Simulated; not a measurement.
# The stack of 1T-SiS2 under 2H-WSe2, shifted by a third of the diagonal between two gates, part 2 of 2

Aim: screening and gap of the neutral stack of 1T-SiS2 under 2H-WSe2, shifted by a third of the diagonal between oppositely charged gates.

Plane-wave DFT, PBE-D3(BJ), built-in PAW.

So far, gap along the path (eV): step 3 (gated layer, displacement field 0, start network) 0.196; step 4 (displacement field 1.81 V/nm) 0.0809; step 5 (displacement field -1.81 V/nm) 0.341; step 7 (displacement field -3.62 V/nm) 0.493.

## 8. Gated layer, displacement field 5.43 V/nm

input.yaml

```yaml
crystal:
  lattice:
    - [3.2772340991, 0.0, 0.0]
    - [-1.6386170495, 2.838167984, 0.0]
    - [0.0, 0.0, 47.6413855989]
  atoms:
    - { symbol: S, position: [0.6666666667, 0.3333333333, 0.4051099639] }
    - { symbol: Si, position: [0.0, 0.0, 0.4328684851] }
    - { symbol: S, position: [0.3333333333, 0.6666666667, 0.4606060006] }
    - { symbol: Se, position: [0.6666666667, 0.3333333333, 0.524063875] }
    - { symbol: W, position: [0.3333333333, 0.6666666667, 0.5594711602] }
    - { symbol: Se, position: [0.6666666667, 0.3333333333, 0.5948900361] }
  periodic: [true, true, false]
  symmetry: { detect: true }
kpoints:
  mp_grid: { grid: [24, 24, 1] }
  band_path:
    path: [[0, 0, 0], [0.5, 0, 0], [0.33333333, 0.33333333, 0], [0, 0, 0]]
    npoints: 16
hamiltonian:
  xc: pbe
  dispersion: d3bj
scf:
  occupations: { method: fermi_dirac, width: 0.02585 }
  convergence: { dr2_threshold: 1.0e-10 }
output:
  forces: true
  eigenvalues: true
  dos: { projected: true, e_range: [-3, 3], de: 0.01 }
  write_potential: true
  write_density: true
  volumetric_format: npy
  elf: true
external_charges:
  - { charge: 0, barrier: 10, axis: 3, height: 30.841, sigma: 0.25 }
  - { charge: -0.027904, axis: 3, height: 32.341, sigma: 0.33 }
  - { charge: 0, barrier: 10, axis: 3, height: 16.8, sigma: 0.25 }
  - { charge: 0.027904, axis: 3, height: 15.3, sigma: 0.33 }
```

Command:

```
$ dft run input.yaml --threads 4 --pin off --max-ram 6144MiB --backend cpu --events-out ev --progress --plain --runs-dir out
```

The job ended after 31 s (4 threads of AMD EPYC 9R14 (Zen 4), shared host; peak memory 1.4 GiB).

Running mean over a fixed 2.5 Å (it still follows the layers) of the planar mean; beyond a gate it holds the 10 eV model barrier. Table of electron's electrostatic potential energy less the Fermi level by z:

```
z (Å)  electron's electrostatic potential energy less the Fermi level (eV)
    4                                                                 13.1
    5                                                                 13.1
    6                                                                 13.1
    7                                                                 13.1
    8                                                                 13.1
    9                                                                 13.1
   10                                                                 13.1
   11                                                                 13.1
   12                                                                 13.1
   13                                                                 13.1
   14                                                                 13.1
   15                                                                 13.2
   16                                                                 11.7
   17                                                                 8.00
   18                                                                 1.64
   19                                                                -3.93
   20                                                                -9.10
   21                                                                -9.41
   22                                                                -5.34
   23                                                               -0.612
   24                                                              -0.0311
   25                                                                -4.18
   26                                                                -9.44
   27                                                                -9.69
   28                                                                -6.24
   29                                                               -0.636
   30                                                                 5.20
   31                                                                 11.3
   32                                                                 15.5
   33                                                                 16.4
   34                                                                 16.5
   35                                                                 16.5
   36                                                                 16.5
   37                                                                 16.5
   38                                                                 16.5
   39                                                                 16.5
   40                                                                 16.5
   41                                                                 16.5
   42                                                                 16.5
   43                                                                 16.5
```

There is no gap.

## 9. The series together

This step: plane-wave DFT, PBE-D3(BJ), built-in PAW; response to a displacement field between two gates.

The potential behind each gate is read from every run and counted from the uncharged case.

This step gave:

```yaml
electrostatic_distance_between_the_gates: 6.724 Å
geometric_distance_between_the_gates: 17.04 Å
```

Electron's potential behind the upper gate less behind the lower, less the value without field. The step of the electron's potential energy between the gates by displacement field D/eps0:

```
displacement field D/eps0 (V/nm)  step of the electron's potential energy between the gates (eV)
                           -3.62                                                           -2.52
                           -1.81                                                           -1.26
                            0.00                                                               0
                            1.81                                                            1.22
                            3.62                                                            2.40
                            5.43                                                            3.56
```

The smaller of the gaps on the path and on the k-mesh, counted as 0 under 0.03 eV. The gap by displacement field D/eps0:

```
displacement field D/eps0 (V/nm)  gap (eV)
                           -3.62     0.493
                           -1.81     0.341
                            0.00     0.196
                            1.81    0.0809
                            3.62         0
                            5.43         0
```

By hand: 5.43 V/nm over the 17.04 Å between the sheets would give 9.25 V in vacuum; the run has 3.56 V, as over 6.55 Å.

## 10. Varying the input

This step: plane-wave DFT, PBE-D3(BJ), built-in PAW.

An input spoilt on purpose, to show how the run answers: it repeats the earlier run at 1.81 V/nm with scf.n_extra_bands to 0 and scf.occupations from method: fermi_dirac, width: 0.02585 to method: fermi_dirac, width: 0.3, and scf.max_iter set to 75.

input.yaml, the sections that differ from step 8:

```yaml
scf:
  occupations: { method: fermi_dirac, width: 0.3 }
  convergence: { dr2_threshold: 1.0e-10 }
  n_extra_bands: 0
  max_iter: 75
output:
  forces: true
  eigenvalues: true
  write_potential: true
  write_density: true
  volumetric_format: npy
external_charges:
  - { charge: 0, barrier: 10, axis: 3, height: 30.841, sigma: 0.25 }
  - { charge: -0.009301, axis: 3, height: 32.341, sigma: 0.33 }
  - { charge: 0, barrier: 10, axis: 3, height: 16.8, sigma: 0.25 }
  - { charge: 0.009301, axis: 3, height: 15.3, sigma: 0.33 }
# crystal, kpoints, hamiltonian: as in step 8
```

Elapsed: 0.08 s, on 4 threads; peak memory 0.1 GiB.

The program refused the input before any cycle.

The program's message: “Error: inconsistent input (scf.n_extra_bands, scf.occupations.method): n_bands = 31 leaves no empty band above the 31 bands per channel that the deck's 62 electrons occupy, and the occupations search …”

The fault put into the input: too few bands.

## 11. The same run with other settings

An input spoilt on purpose, to show how the run answers: it repeats the earlier run at 1.81 V/nm with scf.occupations from method: fermi_dirac, width: 0.02585 removed, and scf.max_iter set to 60.

input.yaml, as its differences from that of step 10:

```diff
@@ -23,6 +23,4 @@
 scf:
-  occupations: { method: fermi_dirac, width: 0.3 }
   convergence: { dr2_threshold: 1.0e-10 }
-  n_extra_bands: 0
-  max_iter: 75
+  max_iter: 60
 output:
```

Elapsed: 0.03 s, on 4 threads; peak memory 0.029 GiB.

The program refused the input before any cycle.

The program's message: “Error: YAML parse error: `scf.occupations.method` is required: fixed only where the cell keeps a band gap throughout the run, explicit beside scf.occupations.values (under evaluate: without them), els …”

The fault put into the input: no occupation method.

## 12. Outcome

| Property | Result |
| --- | --- |
| gap with uncharged gates | 0.196 eV |
| electrostatic distance between the gates | 6.72 Å |
| geometric distance between the gates | 17.0 Å |
| gap at 5.43 V/nm | none |

The gap of 0.20 eV is closed at 5.4 V/nm. The layers screen the field: the voltage is that of a vacuum gap 10.3 Å narrower than the real distance. The gates are charged sheets behind model barriers, not atoms. Gaps are the smaller of those on the path and on the mesh; band edges between these points would make them smaller still. Spin-orbit coupling is left out, which matters for the bands of elements this heavy.

[Logs are printed without paths, hosts, clocks, repeated set-up lines and the standing remarks that a program may print on its own settings, such as how far it seeks lower states.]

[Hosts, paths, dates, database ids (printed as entryN), source tags and the programs' standing remarks are cut or masked in the printed files.]

[Maps of the electrostatic potential energy from the program leave out the sawtooth potential of an applied field or a dipole correction, so their vacuum need not be flat; planar profiles and work functions include it.]
